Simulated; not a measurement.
# Quasiparticle gap of GaS/GaS (GaSe type bilayer), part 2 of 2

Aim: the quasiparticle gap of GaS/GaS (GaSe type bilayer), starting from PBE.

PBE, then G0W0 on it, plane waves, PAW. Known limits of the many-body steps: not at the basis limit; coarse mesh for a sheet; no spin-orbit coupling.

So far. Step 2 (Bands along the symmetry lines): The gap is indirect, with the least direct gap 0.10 eV higher. Step 3 (The quasiparticle correction): The gap on the mesh goes from 2.10 eV to 3.06 eV, a correction of +0.96 eV. Between the two edge states, bare exchange in place of the xc potential would open the gap by 5.83 eV, and correlation takes back 4.86 eV. The start differs from the 2.07 eV found before because this mesh misses an edge.

**3. The quasiparticle correction (continued)**

Level of this step: G0W0 on PBE, plane waves, PAW; PAW set soft_1.

The parts of the quasiparticle energy at the two band edges (eV; QP = start + Σx + Σc − Vxc):

| run | edge | start | Σx | Σc | Vxc | Z | QP |
| --- | --- | --- | --- | --- | --- | --- | --- |
| G0W0 | valence top | -5.96 | -16.84 | 1.60 | -14.78 | 0.77 | -6.42 |
| G0W0 | conduction bottom | -3.86 | -8.29 | -3.27 | -12.06 | 0.79 | -3.35 |

The mesh misses an edge: the PBE gap is 2.10 eV on it and 2.07 eV over path and its own mesh together. Taking the shift of +0.96 eV as rigid gives 3.04 eV for the zone.

**4. Spin-orbit coupling**

The many-body steps leave out spin-orbit coupling, so its effect is taken from a two-component run, with twice the bands.

This step: DFT, PBE with spin-orbit coupling, plane waves, PAW; PAW set soft_1.

Input file input.yaml:

```yaml
crystal:
  lattice:
    - [3.5934401133, 0.0, 0.0]
    - [-1.7967200567, 3.1120104251, 0.0]
    - [0.0, 0.0, 47.9]
  atoms:
    - { symbol: Ga, position: [0.3333333333, 0.6666666667, 0.4452408482] }
    - { symbol: Ga, position: [0.3333333333, 0.6666666667, 0.3941073508] }
    - { symbol: S, position: [0.6666666667, 0.3333333333, 0.4679390523] }
    - { symbol: S, position: [0.6666666667, 0.3333333333, 0.3713227471] }
    - { symbol: Ga, position: [0.0, 0.0, 0.6058921626] }
    - { symbol: Ga, position: [0.0, 0.0, 0.5547562078] }
    - { symbol: S, position: [0.3333333333, 0.6666666667, 0.6286772529] }
    - { symbol: S, position: [0.3333333333, 0.6666666667, 0.5320696452] }
  periodic: [true, true, false]
kpoints:
  mp_grid: { grid: [6, 6, 1] }
  band_path:
    path:
      - [0.0, 0.0, 0.0]
      - [0.5, 0.0, 0.0]
      - [0.3333333333, 0.3333333333, 0.0]
      - [0.1, 0.0, 0.0]
    npoints: 1
hamiltonian:
  xc: pbe
  pseudopotentials: { kind: paw_fr, paw: { folder: soft_1 } }
scf:
  occupations: { method: fixed }
  n_extra_bands: 12
magnetization:
  noncollinear: true
  spin_orbit: true
output:
  eigenvalues: true
  write_density: true
  write_potential: true
  elf: true
  volumetric_format: npy
```

Started as:

```bash
$ dft run input.yaml --threads 4 --pin off --max-ram 17510MiB --backend cpu --events-out ev --progress --plain --runs-dir out
```

Numbers of over 12 decimals in the logs are rounded to 6 here.

The log of the run:

```text
[...]
non-collinear run that drives no moment, with spin-orbit: no starting moment large enough to seed its density (crystal.atoms[].spin), no starting occupations that ask for one, no magnetisation constraint and no magnetic field, so the semilocal B_xc is pinned to zero
Crystal: 8 atoms, lattice volume = 535.657 Å³
Basis set: ecut = 420 eV, 10277 PW (Γ)
Bands: 88, of which v1, the nominal top of the filled ones, is band 76 counted from 1 (75 counted from 0)
Symmetry: 6 space group operations + 6 with time reversal
[...]
k-points: 7 of 36 (time reversal used)
Projection manifold: j_resolved (fully-relativistic pseudo-atomic orbitals)
[...]
SCF iter   1: F=—  HF=-18746.728175 eV  |F-HF|=—  |Δ(HF+E_count)|=         —  Δρ=2.48e-2  dr2=3.72e0  dr2_m=0.00e0 (ungated)  ethr=3.10e-3  |M|=0.00e0 ∫|m|=0.00e0 μB  |m|>n=0.0e0 m-floor=0.0e0 τ_xc=0.0e0  β_m=0.30  ⟨swp⟩=7.3  Hψ=3367  notcnv=0  defer=50
[...]
spin=Noncollinear: Resta preconditioning applied to the charge; magnetization (m_x, m_y, m_z) channels mix plain (no charge-response kernel on spin).
SCF iter   2: F=—  HF=-18746.008322 eV  |F-HF|=—  |Δ(HF+E_count)|=   7.20e-1  Δρ=1.64e-2  dr2=1.13e0  dr2_m=0.00e0 (ungated)  ethr=3.10e-3  |M|=0.00e0 ∫|m|=0.00e0 μB  |m|>n=0.0e0 m-floor=0.0e0 τ_xc=0.0e0  β_m=0.46  ⟨swp⟩=2.6  Hψ=933  notcnv=0  defer=48
[...]
SCF iter  11: F=-18745.870486 eV  HF=-18745.870486 eV  |F-HF|=1.51e-8  |Δ(HF+E_count)|=   1.51e-8  Δρ=2.16e-6  dr2=2.17e-8  dr2_m=0.00e0 (ungated)  ethr=1.32e-10  |M|=0.00e0 ∫|m|=0.00e0 μB  |m|>n=0.0e0 m-floor=0.0e0 τ_xc=0.0e0  ⟨swp⟩=23.3  Hψ=3874  notcnv=0
SCF 1 converged in 11 iterations: F = -18745.870486 eV  dr2 = 2.17e-8
[...]
SCF converged after 11 iterations
Magnetization: |M| = 0.0000 μB,  M = (+0.0000, +0.0000, +0.0000) μB
Absolute magnetization: 0.0000 μB (∫|m|)
  site 0: m = (+0.0000, +0.0000, +0.0000) μB, |m| = 0.0000 μB  (R = 0.97 Å)
  site 1: m = (+0.0000, +0.0000, +0.0000) μB, |m| = 0.0000 μB  (R = 0.97 Å)
  site 2: m = (+0.0000, +0.0000, +0.0000) μB, |m| = 0.0000 μB  (R = 0.97 Å)
  site 3: m = (+0.0000, +0.0000, +0.0000) μB, |m| = 0.0000 μB  (R = 0.97 Å)
  site 4: m = (+0.0000, +0.0000, +0.0000) μB, |m| = 0.0000 μB  (R = 0.97 Å)
  site 5: m = (+0.0000, +0.0000, +0.0000) μB, |m| = 0.0000 μB  (R = 0.97 Å)
  site 6: m = (+0.0000, +0.0000, +0.0000) μB, |m| = 0.0000 μB  (R = 0.97 Å)
  site 7: m = (+0.0000, +0.0000, +0.0000) μB, |m| = 0.0000 μB  (R = 0.97 Å)
Free energy (F): -18745.870486 eV
[...]
Internal energy: -18745.870486 eV  (E = F + TS)
E sigma→0 (E₀):  -18745.870486 eV
Fermi energy:    -5.956435 eV
[...]
--- Band table (eV; the first three rows and the last of 7) ---
  k-point 0: bands = [... 72 lower, -6.6763, -6.6763, -5.9564, -5.9564, -3.7865, -3.7865, -3.4094, -3.4094, ... 8 higher]
  k-point 1: bands = [... 72 lower, -6.4441, -6.4437, -5.9869, -5.9861, -2.7804, -2.7794, -2.6630, -2.6624, ... 8 higher]
  k-point 2: bands = [... 72 lower, -6.7743, -6.7719, -6.6398, -6.6373, -3.6159, -3.6156, -3.3999, -3.3989, ... 8 higher]
  k-point 6: bands = [... 72 lower, -7.6336, -7.6136, -7.5355, -7.5225, -3.5724, -3.5517, -3.5155, -3.4961, ... 8 higher]
```

Run time: 2 min. Hardware: 4 threads of Arm Neoverse N1, shared host; peak memory 3.4 GiB; 7.8 min of CPU time.

This step gave:

```yaml
gap: 2.072 eV
valence_top_at: k = (0.100, 0.000, 0.000)
conduction_bottom_at: M
least_direct_gap: 2.170 eV
cell_height: 47.9 Å
thickness_between_outer_atoms: 12.33 Å
ionisation_potential_top_face: 5.936 eV
electron_affinity_top_face: 3.864 eV
```

The gap is that of PBE.

With spin-orbit coupling the PBE gap goes from 2.074 eV to 2.072 eV, a change of −0.001 eV, read at the same corners and edge points and on the mesh. Added to the G0W0 gap, 3.037 eV (3.065 eV on the mesh, less 0.028 eV for edges off it), it gives 3.035 eV.

**5. Outcome**

| Property | Result |
| --- | --- |
| PBE gap | 2.07 eV, indirect |
| G0W0 gap on the mesh | 3.06 eV, from k = Γ to k = (0.000, -0.500, 0.000) |
| G0W0 gap over the zone (rigid shift) | 3.04 eV |
| with the spin-orbit change | 3.04 eV |
| GW settings | 6×6×1 mesh, 496 empty bands, screening to 55 eV, PAW set soft_1 files |
| known limits | not at the basis limit; coarse mesh for a sheet |

**Reading.** The correction moves the gap on the mesh from 2.10 eV to 3.06 eV (+0.96 eV): the valence edge shifts by −0.46 eV and the conduction edge by +0.50 eV on the run's own scale; in a sheet such absolute shifts are far from their band limit. Z is 0.77 and 0.79 at the edges, as usual for well-defined quasiparticles. The GW step took 19 min, about 39 times the 29 s of the PBE step. The run is at finite bands, cutoff and mesh; with a second rung (237 bands and 30 eV gave 2.98 eV, 534 bands and 55 eV 3.06 eV), a line in one over the bands estimates the limit at 3.13 eV on this mesh. The mesh in the plane is coarse for a sheet; gap and any exciton binding can still move on denser ones.

[Paths, hosts, dates, memory and timing lines, banners, echoed tables and standing remarks are left out of the program output.]

[Logs are printed without paths, hosts, clocks, repeated set-up lines and the standing remarks that a program may print on its own settings, such as how far it seeks lower states.]

[Runs of the session that timed out or met a known fault of the program may be left out.]

[Cells called generated may have been cut or substituted from an entry of the Crystallography Open Database or the Materials Project.]

[Hosts, paths, dates, database ids (printed as entryN), source tags and the programs' standing remarks are cut or masked in the printed files.]
